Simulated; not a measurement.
# Quasiparticle gap of Ge7F2 (fluorine-terminated (110) film, 7 layers), part 2 of 2

Aim: the quasiparticle gap of Ge7F2 (fluorine-terminated (110) film, 7 layers), starting from PBEsol.

PBEsol, then G0W0 on it, plane waves, PAW. Known limits of the many-body steps: not at the basis limit; coarse mesh for a sheet; no spin-orbit coupling.

So far: The structure; Relaxation.

## (3) Bands along the symmetry lines

Level of this step: DFT, PBEsol, plane waves, PAW; PAW set soft_1.

Levels along a band path, at the cheap level, show where the edges lie and whether the meshes to come will hold them.

The cell differs from the one that the last finished run ended in (c 56.700 → 52.800 Å).

Contents of input.yaml:

```yaml
crystal:
  lattice:
    - [4.000810168, 0.0, 0.0]
    - [0.0, 5.658, 0.0]
    - [0.0, 0.0, 52.8]
  atoms:
    - { symbol: Ge, position: [0.0, 0.0033928893, 0.3862308782] }
    - { symbol: Ge, position: [0.0, 0.7502319534, 0.4241162141] }
    - { symbol: Ge, position: [0.5, 0.4997680466, 0.4241162141] }
    - { symbol: Ge, position: [0.5, 0.2466071107, 0.3862308782] }
    - { symbol: Ge, position: [0.0, 9.71569e-05, 0.4620571897] }
    - { symbol: Ge, position: [0.0, 0.7500229056, 0.5] }
    - { symbol: Ge, position: [0.5, 0.4999770944, 0.5] }
    - { symbol: Ge, position: [0.5, 0.2499028431, 0.4620571897] }
    - { symbol: Ge, position: [0.0, 9.71569e-05, 0.5379428103] }
    - { symbol: Ge, position: [0.0, 0.7502319534, 0.5758837859] }
    - { symbol: Ge, position: [0.5, 0.4997680466, 0.5758837859] }
    - { symbol: Ge, position: [0.5, 0.2499028431, 0.5379428103] }
    - { symbol: Ge, position: [0.0, 0.0033928893, 0.6137691218] }
    - { symbol: Ge, position: [0.5, 0.2466071107, 0.6137691218] }
    - { symbol: F, position: [0.0, 0.8179703255, 0.35985164] }
    - { symbol: F, position: [0.5, 0.4320296745, 0.35985164] }
    - { symbol: F, position: [0.0, 0.8179703255, 0.64014836] }
    - { symbol: F, position: [0.5, 0.4320296745, 0.64014836] }
  periodic: [true, true, false]
kpoints:
  mp_grid: { grid: [6, 4, 1] }
  band_path:
    path: [[0, 0, 0], [0.5, 0, 0], [0.5, 0.5, 0], [0, 0.5, 0], [0, 0, 0]]
    npoints: 10
hamiltonian:
  xc: pbesol
  pseudopotentials: { kind: paw, paw: { folder: soft_1 }, xc_functional: pbe }
scf:
  occupations: { method: fermi_dirac, width: 0.02 }
  n_extra_bands: 10
output:
  eigenvalues: true
  forces: true
  stress: true
  write_density: true
  write_potential: true
  elf: true
  volumetric_format: npy
```

Command:

```bash
$ dft run input.yaml --threads 3 --pin off --max-ram 92160MiB --backend cuda --events-out ev --progress --plain --runs-dir out --devices 1 --max-vram 13GiB
```

Numbers of over 12 decimals in the logs are rounded to 6 here.

Log:

```text
[...]
GPUs: using 1 of 1 available (devices: 1).
[...]
GPU FFT provider: cuFFT
GPU libraries: cuBLAS 13.8.2, cuFFT 12.4.0, cuSOLVER 12.3.4
Crystal: 18 atoms, lattice volume = 1195.212 Å³
Basis set: ecut = 420 eV, 23511 PW (Γ), exchange–correlation on 54×80×720 points (8 copies of the dense FFT grid, shifted against one another)
Bands: 122, of which v1, the nominal top of the filled ones, is band 112 counted from 1 (111 counted from 0)
Symmetry: 8 space group operations
[...]
k-points: 12 of 24
[...]
GPU buffer pool allocated for 388800 grid points (all kernels)
[...]
SCF iter   1: F=—  HF=-62753.254535 eV  |F-HF|=—  |Δ(HF+E_count)|=         —  Δρ=3.34e-2  dr2=1.30e1  ethr=3.10e-3  ⟨swp⟩=8.9  Hψ=7539  notcnv=0
[...]
SCF iter  11: F=-62750.168658 eV  HF=-62750.168658 eV  |F-HF|=1.56e-8  |Δ(HF+E_count)|=   5.96e-8  Δρ=1.30e-6  dr2=2.35e-8  ethr=4.46e-11  ⟨swp⟩=23.8  Hψ=15228  notcnv=0
SCF 1 converged in 11 iterations: F = -62750.168658 eV  dr2 = 2.35e-8
[...]
NSCF: frozen V_eff on 41 k-points
WARN: The output density's exchange-correlation potential varies sharply where the density is thin. Do not read a vacuum level from v_tot or v_xc, or from such a field of the output density. On a cell that repeats whose density bears no net charge and no dipole along the vacuum's axis use v_es (v_loc + v_h of the components); under efield.dipole_correction with no amplitude use v_es + v_field, which holds any externa [...]
SCF converged after 11 iterations
Free energy (F): -62750.168658 eV
[...]
Internal energy: -62750.168655 eV  (E = F + TS)
E sigma→0 (E₀):  -62750.168657 eV
Entropy (-TS):   -0.000003 eV (-0.000 meV/atom)
Fermi energy:    -6.544597 eV
[...]
--- Forces (eV/Å), atoms counted from 1 ---
  atom   1  Ge    -0.00000000     0.00299921    -0.00182213
  atom   2  Ge    -0.00000000    -0.00068676    -0.00043200
  atom   3  Ge     0.00000000     0.00068676    -0.00043200
  atom   4  Ge     0.00000000    -0.00299921    -0.00182213
  atom   5  Ge    -0.00000000     0.00031430    -0.00107666
  atom   6  Ge     0.00000000    -0.00036519     0.00000000
  atom   7  Ge    -0.00000000     0.00036519    -0.00000000
  atom   8  Ge     0.00000000    -0.00031430    -0.00107666
  atom   9  Ge    -0.00000000     0.00031430     0.00107666
  atom  10  Ge    -0.00000000    -0.00068676     0.00043200
  atom  11  Ge     0.00000000     0.00068676     0.00043200
  atom  12  Ge     0.00000000    -0.00031430     0.00107666
  atom  13  Ge    -0.00000000     0.00299921     0.00182213
  atom  14  Ge     0.00000000    -0.00299921     0.00182213
  atom  15  F     -0.00000000     0.00066853     0.00342378
  atom  16  F      0.00000000    -0.00066853     0.00342378
  atom  17  F     -0.00000000     0.00066853    -0.00342378
  atom  18  F      0.00000000    -0.00066853    -0.00342378
  max |Σ_I F_I| component: 3.47e-18 eV/Å
--- 2D stress c σ (N/m, compression-positive) ---
        3.005277      -0.000000       0.000000
       -0.000000       0.910377       0.000000
        0.000000       0.000000       0.000000
  P = ½ c Tr σ = 1.9578 N/m
--- Band table (eV; the first three rows and the last of 12) ---
  k-point 0: bands = [... 108 lower, -7.4044, -7.3007, -6.8952, -6.7332, -6.3401, -5.9194, -5.5839, -5.2692, ... 6 higher]
  k-point 1: bands = [... 108 lower, -7.6104, -7.5728, -7.3488, -7.3327, -6.0545, -5.9374, -5.7803, -5.4646, ... 6 higher]
  k-point 2: bands = [... 108 lower, -8.1791, -7.9667, -7.6453, -7.6202, -6.3440, -6.2187, -5.6286, -5.6140, ... 6 higher]
  k-point 11: bands = [... 108 lower, -8.2802, -8.2802, -8.2638, -8.2638, -6.0117, -6.0117, -4.7744, -4.7744, ... 6 higher]
```

Wall time 18 s (1 × NVIDIA H100 80GB HBM3 (shared by 6 runs) with 3 threads of AMD EPYC 7R13 (Zen 3), shared host); peak memory 1.8 GiB; 33 s of CPU time.

In the SCF lines HF is the Harris–Foulkes energy and dr2 the Hartree energy of the density residual, in eV; the loop may stop once dr2 is under the threshold and the program's other checks hold. Hψ counts applications of the Hamiltonian.

Numbers from this step:

| Quantity | Value |
| --- | --- |
| filled bands | 112 |
| gap | 0.3892 eV |
| valence top at | Γ |
| conduction bottom at | Y |
| least direct gap | 0.3931 eV |
| cell height | 52.80 Å |
| thickness between outer atoms | 14.80 Å |
| ionisation potential (top face) | 6.733 eV |
| electron affinity (top face) | 6.344 eV |

The gap is indirect, with the least direct gap 0.004 eV higher.

The electronic bands at the labelled points (eV, zero at the top of the highest nominally filled band):

```
  point  band 109  band 110  band 111  band 112  band 113  band 114  band 115  band 116
      Γ     -0.67     -0.57     -0.16      0.00      0.39      0.81      1.15      1.46
halfway     -1.83     -1.72     -1.69     -1.04      1.04      1.27      1.44      2.02
      X     -2.19     -2.19     -1.70     -1.70      1.01      1.01      1.13      1.13
halfway     -2.06     -2.06     -1.62     -1.62      1.48      1.48      1.59      1.59
      S     -1.55     -1.55     -1.53     -1.53      0.72      0.72      1.96      1.96
halfway     -1.57     -1.37     -1.32     -1.31      1.57      1.87      2.06      2.13
      Y     -1.45     -1.23     -0.91     -0.89      0.39      0.51      1.10      1.12
halfway     -0.88     -0.84     -0.62     -0.60      0.68      0.80      0.95      1.27
      Γ     -0.67     -0.57     -0.16      0.00      0.39      0.81      1.15      1.46
```

Valence density in the cb plane at fractional x = 0.000, with atoms of Ge and F within 0.2 Å of it. It is the smooth field of the valence electrons, not physical close to the nuclei.

Ten steps, logarithmic in the rise over the least value, from '0' (0 e/Å³) to '9' (37 e/Å³), each cell a mean:
```
21111112687211111126873222000000000000000000
21222211233212222112333565200000000000000000
11377421111113774211113676200000000000000000
11599621000115996210002564200000000000000000
01377410000013674100001221000000000000000000
00122110000001221100000000000000000000000000
00011000000000110000000000000000000000000000
00000000000000000000000000000000000000000000
00000000000000000000000000000000000000000000
00000000000000000000000000000000000000000000
00000000000000000000000000000000000000000000
00000000010000000000100000000000000000000000
10000001121100000011221000000000000000000000
21000001465210000014652000000000000000000000
31000012798310000127983100000000000000000000
```
Columns run along c (16.0 Å, from fractional 0.48 to 0.78 of the cell), rows up along b (5.7 Å). Atoms in or near the plane, at fractional coordinates: Ge at (0.50, 0.75), Ge at (0.54, 0.00), Ge at (0.58, 0.75), Ge at (0.61, 0.00), F at (0.64, 0.82).

ELF in the cb plane at fractional x = 0.000, with atoms of Ge and F within 0.2 Å of it. It is the smooth field of the valence electrons, not physical close to the nuclei.

Ten even steps from '0' (0.00) to '9' (0.80), each cell a mean:
```
58866786322588667863213688631000000000000000
79755698545797556985336889951000000000000000
87422478756875224796338879951000000000000000
76334257645763352675228999841000000000000000
45422455322454224552015898520000000000000000
24554543101245545531001343100000000000000000
13455531000134555310000000000000000000000000
01233210000012332100000000000000000000000000
00011000000000111000000000000000000000000000
00000000010000000000110000000000000000000000
10000001232100000012332100000000000000000000
42000013555420000124565200000000000000000000
53100135555541000245555310000000000000000000
55311345323553212454234310000000000000000000
46644565252466445652523333210000000000000000
```
Columns run along c (16.0 Å, from fractional 0.48 to 0.78 of the cell), rows up along b (5.7 Å). Atoms in or near the plane, at fractional coordinates: Ge at (0.50, 0.75), Ge at (0.54, 0.00), Ge at (0.58, 0.75), Ge at (0.61, 0.00), F at (0.64, 0.82).

## (4) One-shot GW

Now the one-shot GW correction: screening in the RPA, then the self-energy of the levels asked for. This step takes PAW set soft_1 files.

This step: G0W0 on PBEsol, plane waves, PAW; PAW set soft_1.

input.yaml: that of step 3 with these lines changed.

```diff
@@ -26,6 +26,3 @@
 kpoints:
-  mp_grid: { grid: [6, 4, 1] }
-  band_path:
-    path: [[0, 0, 0], [0.5, 0, 0], [0.5, 0.5, 0], [0, 0.5, 0], [0, 0, 0]]
-    npoints: 10
+  mp_grid: { grid: [4, 4, 1] }
 hamiltonian:
@@ -34,11 +31,9 @@
 scf:
-  occupations: { method: fermi_dirac, width: 0.02 }
-  n_extra_bands: 10
-output:
-  eigenvalues: true
-  forces: true
-  stress: true
-  write_density: true
-  write_potential: true
-  elf: true
-  volumetric_format: npy
+  occupations: { method: fixed }
+  convergence: { dr2_threshold: 1.0e-10 }
+gw:
+  n_empty_bands: 1762
+  ecut_chi: 75.0
+  qp_bands: [v4, c4]
+  qp_kpoints: band_edges
+  screening: { model: contour_deformation }
```

Log:

```text
GPUs: using 1 of 1 available (devices: 1).
[...]
GPU FFT provider: cuFFT
GPU libraries: cuBLAS 13.8.2, cuFFT 12.4.0, cuSOLVER 12.3.4
Crystal: 18 atoms, lattice volume = 1195.212 Å³
Basis set: ecut = 420 eV, 23511 PW (Γ)
Bands: 135, of which v1, the nominal top of the filled ones, is band 112 counted from 1 (111 counted from 0)
Symmetry: 8 space group operations
[...]
k-points: 9 of 16
[...]
GPU buffer pool allocated for 388800 grid points (all kernels)
[...]
SCF iter   1: F=—  HF=-62752.974290 eV  |F-HF|=—  |Δ(HF+E_count)|=         —  Δρ=3.35e-2  dr2=1.31e1  ethr=3.10e-3  ⟨swp⟩=5.6  Hψ=4765  notcnv=0  defer=183
[...]
SCF iter  15: F=-62749.886164 eV  HF=-62749.886164 eV  |F-HF|=2.33e-10  |Δ(HF+E_count)|=  2.40e-10  Δρ=3.50e-8  dr2=2.02e-11  ethr=1.00e-12  ⟨swp⟩=19.9  Hψ=7186  notcnv=0
SCF 1 converged in 15 iterations: F = -62749.886164 eV  dr2 = 2.02e-11
[...]
the band table was solved once the SCF had ended and its energy, with any forces and stress, was formed, with the checks that follow a solve (5312 applications of the Hamiltonian). They found nothing against the state; the energy, forces and stress were not computed again (output.eigenvalues in the input reference)
WARN: Davidson subspace factor capped 4 → 1 for the GPU's memory: at factor 4, with no wavefunction block in host memory, the run is sure to hold 13.71 GiB on a GPU, at whatever concurrent solve slot count, and, with a margin of one panel a slot, 16.34 GiB, which is more than the 13.00 GiB that it may hold on any of its GPUs (the usable memory of the largest, or a typed --max-vram where that is less), so that it would at best start without that margin; at factor 1, at a slot count that it can fall to, it is reckoned to need 10.61 GiB there, which leaves a margin of the GPU budget of 13.00 GiB. [rest of the remark cut]
[...]
G₀W₀ screening: q 1/9
[... further progress lines ...]
SCF converged after 15 iterations
Free energy (F): -62749.886164 eV
[...]
Internal energy: -62749.886164 eV  (E = F + TS)
E sigma→0 (E₀):  -62749.886164 eV
Fermi energy:    -6.717986 eV
[...]
--- Band table (eV; the first three rows and the last of 9) ---
  k-point 0: bands = [... 108 lower, -7.3948, -7.2872, -6.8813, -6.7180, -6.3290, -5.9100, -5.5758, -5.2602, ... 19 higher]
  k-point 1: bands = [... 108 lower, -7.5951, -7.5630, -7.3367, -7.3203, -6.0460, -5.9286, -5.7716, -5.4558, ... 19 higher]
  k-point 2: bands = [... 108 lower, -8.1638, -7.9576, -7.6349, -7.6095, -6.3357, -6.2102, -5.6208, -5.6050, ... 19 higher]
  k-point 8: bands = [... 108 lower, -8.2710, -8.2710, -8.2523, -8.2523, -5.9994, -5.9994, -4.7632, -4.7632, ... 19 higher]
  ° read free of the cell's end (the report's vacuum.weakly_bound_levels)
--- G₀W₀: contour deformation, 8 samples at zero and on the imaginary axis and 1 off it, 16 q-points, 1762 empty bands' worth ---
  eigenvalues of the whole cell's RPA ε∞ on this k-mesh (on a slab, of 1 + 4πα/V) = 1.2629, 5.9798, 53.6760; static W/v taken at q = 0 is 0.181388
  gw.qp_kpoints: band_edges: 5 of 9 stored k-points solved, in 1 pass; an edge of the gap read off the rows below is read off those points alone
    valence top: of the k-points left out ik 4 came nearest to being solved in a further pass, in band 112 (counted from 1, as in the quasiparticle table): it holds the edge there only if its correction is more favourable than any solved in that band by at least 1.021 eV; those differ by 0.102 eV
    conduction bottom: of the k-points left out ik 3 came nearest to being solved in a further pass, in band 113 (counted from 1, as in the quasiparticle table): it holds the edge there only if its correction is more favourable than any solved in that band by at least 0.518 eV; those differ by 0.391 eV
  `?` marks the rows in doubt; gw_qp.tsv's column doubts and the gw_qp event give each row's grounds
    ik  band        ε_KS         Σx   Σc(E_QP)       V_xc       Z   E_QP_lin       E_QP  E_QP is
     0   109     -7.3948   -14.4397     0.5584   -13.7694  0.6850    -7.5086    -7.5067  root
     0   110     -7.2872   -16.6871     1.4552   -14.9333  0.7953    -7.5934    -7.5859  root ?
     0   111     -6.8813   -16.4457     1.2520   -14.9668  0.6670    -7.1232    -7.1081  root
     0   112     -6.7180   -15.9345     1.0135   -14.7132  0.6808    -6.9349    -6.9257  root
     0   113     -6.3290   -13.9497    -3.3258   -17.7673  0.6866    -5.7802    -5.8371  root ?
     0   114     -5.9100    -7.3224    -3.8145   -11.2431  0.6880    -5.8021    -5.8040  root
     0   115     -5.5758    -7.4630    -3.8835   -11.4797  0.6633    -5.4388    -5.4426  root
     0   116     -5.2602    -8.8008    -3.4838   -12.3886  0.6878    -5.1546    -5.1562  root
     1   109     -7.5951   -15.4219     1.2416   -13.9633  0.6725    -7.8229    -7.8122  root
     1   110     -7.5630   -15.3536     0.9486   -14.2634  0.6815    -7.7079    -7.7046  root
     1   111     -7.3367   -17.0884     1.6581   -15.1587  0.6588    -7.6307    -7.6083  root
     1   112     -7.3203   -16.8993     1.5900   -15.0431  0.6617    -7.6069    -7.5865  root
     1   113     -6.0460   -10.4112    -3.5151   -14.2156  0.6862    -5.7336    -5.7569  root
     1   114     -5.9286    -8.7005    -3.5384   -12.3927  0.6859    -5.7701    -5.7747  root
     1   115     -5.7716   -10.2255    -3.5939   -14.0979  0.6817    -5.4735    -5.4931  root
     1   116     -5.4558    -9.0799    -3.7593   -13.0756  0.8165    -5.1818    -5.2193  root
     2   109     -8.1638   -15.3867     1.4985   -13.6523  0.6688    -8.4123    -8.3998  root
     2   110     -7.9576   -16.5908     1.5383   -14.8363  0.6720    -8.1838    -8.1737  root
     2   111     -7.6349   -18.2314     2.1532   -15.7668  0.6488    -7.9847    -7.9463  root
     2   112     -7.6095   -18.1456     2.1060   -15.7304  0.6536    -7.9536    -7.9187  root
     2   113     -6.3357   -10.3395    -3.3318   -13.9078  0.6873    -6.0865    -6.0992  root
     2   114     -6.2102   -10.6659    -3.4510   -14.4054  0.6886    -5.8987    -5.9216  root
     2   115     -5.6208    -9.9429    -3.5757   -13.7844  0.7269    -5.2667    -5.3550  root ?
     2   116     -5.6050    -9.3524    -3.6057   -13.1732  0.8538    -5.3264    -5.3900  root
     6   109     -8.9158   -18.2320     2.5796   -15.3013  0.6326    -9.2809    -9.2668  root
     6   110     -8.9158   -18.2320     2.5796   -15.3013  0.6326    -9.2809    -9.2668  root
     6   111     -8.4289   -16.6864     1.8358   -14.5912  0.6662    -8.7044    -8.6883  root
     6   112     -8.4289   -16.6864     1.8358   -14.5912  0.6662    -8.7044    -8.6883  root
     6   113     -5.7131    -8.0494    -3.5772   -11.7278  0.6906    -5.6103    -5.6120  root
     6   114     -5.7131    -8.0494    -3.5772   -11.7278  0.6906    -5.6103    -5.6120  root
     6   115     -5.5953    -7.7583    -3.6512   -11.5029  0.6915    -5.5007    -5.5020  root
     6   116     -5.5953    -7.7583    -3.6512   -11.5029  0.6915    -5.5007    -5.5020  root
     8   109     -8.2710   -16.9632     1.8375   -14.8744  0.6635    -8.5373    -8.5222  root
     8   110     -8.2710   -16.9632     1.8375   -14.8744  0.6635    -8.5373    -8.5222  root
     8   111     -8.2523   -15.6275     1.3948   -14.0074  0.6709    -8.4888    -8.4776  root
     8   112     -8.2523   -15.6275     1.3948   -14.0074  0.6709    -8.4888    -8.4776  root
     8   113     -5.9994   -11.0643    -3.2562   -14.5719  0.6882    -5.7337    -5.7481  root
     8   114     -5.9994   -11.0643    -3.2562   -14.5719  0.6882    -5.7337    -5.7481  root
     8   115     -4.7632   -10.2652    -3.8217   -14.4109  0.6783    -4.4051    -4.4392  root
     8   116     -4.7632   -10.2652    -3.8217   -14.4109  0.6783    -4.4051    -4.4392  root
```

The job ended after 11 min (1 × NVIDIA H100 80GB HBM3 (shared by 6 runs) with 3 threads; peak memory 13 GiB).

This step gave:

```yaml
bands_summed: 1874
plane_waves_in_the_screening_matrix: 1705
q_points_in_the_mesh: 16
g0w0_gap_on_the_mesh: 0.8266 eV
k_of_the_valence_top: 0, 0, 0
k_of_the_conduction_bottom: 0, -0.5, 0
starting_gap_on_the_mesh: 0.3823 eV
z_at_the_valence_top: 0.6808
z_at_the_conduction_bottom: 0.6873
least_direct_g0w0_gap_on_the_computed_points: 1.089 eV
```

The gap on the mesh goes from 0.38 eV to 0.83 eV, a correction of +0.44 eV. Between the two edge states, bare exchange in place of the xc potential would open the gap by 4.79 eV, and correlation takes back 4.35 eV.

Limits: finite bands, cutoff and mesh; coarse mesh for a sheet; no spin-orbit coupling. v1 is the top filled band, c1 the lowest empty one. The levels before and after the correction (eV, zero at the valence-band top of each column):

|  | conduction bottom | valence top |
| --- | --- | --- |
| Kohn-Sham | 0.38 | 0.00 |
| G0W0 | 0.83 | 0.00 |

```csv
,level,occupation,energy (eV)
Kohn-Sham,Γ v3,2,-0.569
Kohn-Sham,Γ v2,2,-0.163
Kohn-Sham,Γ v1,2,0.000
Kohn-Sham,Γ c1,0,0.389
Kohn-Sham,Γ c2,0,0.808
Kohn-Sham,Γ c3,0,1.142
Kohn-Sham,(0 -0.5 0) v3,2,-1.240
Kohn-Sham,(0 -0.5 0) v2,2,-0.917
Kohn-Sham,(0 -0.5 0) v1,2,-0.891
Kohn-Sham,(0 -0.5 0) c1,0,0.382
Kohn-Sham,(0 -0.5 0) c2,0,0.508
Kohn-Sham,(0 -0.5 0) c3,0,1.097
G0W0,Γ v3,2,-0.660
G0W0,Γ v2,2,-0.182
G0W0,Γ v1,2,0.000
G0W0,Γ c1,0,1.089
G0W0,Γ c2,0,1.122
G0W0,Γ c3,0,1.483
G0W0,(0 -0.5 0) v3,2,-1.248
G0W0,(0 -0.5 0) v2,2,-1.021
G0W0,(0 -0.5 0) v1,2,-0.993
G0W0,(0 -0.5 0) c1,0,0.827
G0W0,(0 -0.5 0) c2,0,1.004
G0W0,(0 -0.5 0) c3,0,1.571
```

The parts of the quasiparticle energy at the two band edges (eV; QP = start + Σx + Σc − Vxc):

```csv
run,edge,start,Σx,Σc,Vxc,Z,QP
G0W0,valence top,-6.72,-15.93,1.01,-14.71,0.68,-6.93
G0W0,conduction bottom,-6.34,-10.34,-3.33,-13.91,0.69,-6.10
```

## (5) Outcome

* PBEsol gap: 0.39 eV, indirect (only 4 meV under the direct gap)
* G0W0 gap on the mesh: 0.83 eV, from k = Γ to k = (0.000, -0.500, 0.000)
* GW settings: 4×4×1 mesh, 1762 empty bands, screening to 75 eV, PAW set soft_1 files
* known limits: not at the basis limit; coarse mesh for a sheet; no spin-orbit coupling

**Reading.** G0W0 changes the gap by +0.44 eV, from 0.38 eV to 0.83 eV on the mesh: the valence edge shifts by −0.21 eV and the conduction edge by +0.24 eV on the run's own scale; in a sheet such absolute shifts are far from their band limit. Z is 0.68 and 0.69 at the edges. The GW step took 11 min, about 36 times the 18 s of the PBEsol step. Bands and cutoff are finite, so the gap is not at the basis limit. The miss can reach some tenths of an eV and take either sign; the mesh is an error of its own. In a film the band edges may be surface states, so its gap need not approach the bulk's. At these cutoffs the gaps of films stand short of the band limit, often by tenths of an eV, while the trend with thickness is less touched. The mesh in the plane is coarse for a sheet; gap and any exciton binding can still move on denser ones. The many-body steps are scalar-relativistic: spin-orbit coupling is not in them.

[Paths, hosts, dates, memory and timing lines, banners, echoed tables and standing remarks are left out of the program output.]

[Logs are printed without paths, hosts, clocks, repeated set-up lines and the standing remarks that a program may print on its own settings, such as how far it seeks lower states.]

[Runs of the session that timed out or met a known fault of the program may be left out.]

[Cells called generated may have been cut or substituted from an entry of the Crystallography Open Database or the Materials Project.]

[Hosts, paths, dates, database ids (printed as entryN), source tags and the programs' standing remarks are cut or masked in the printed files.]
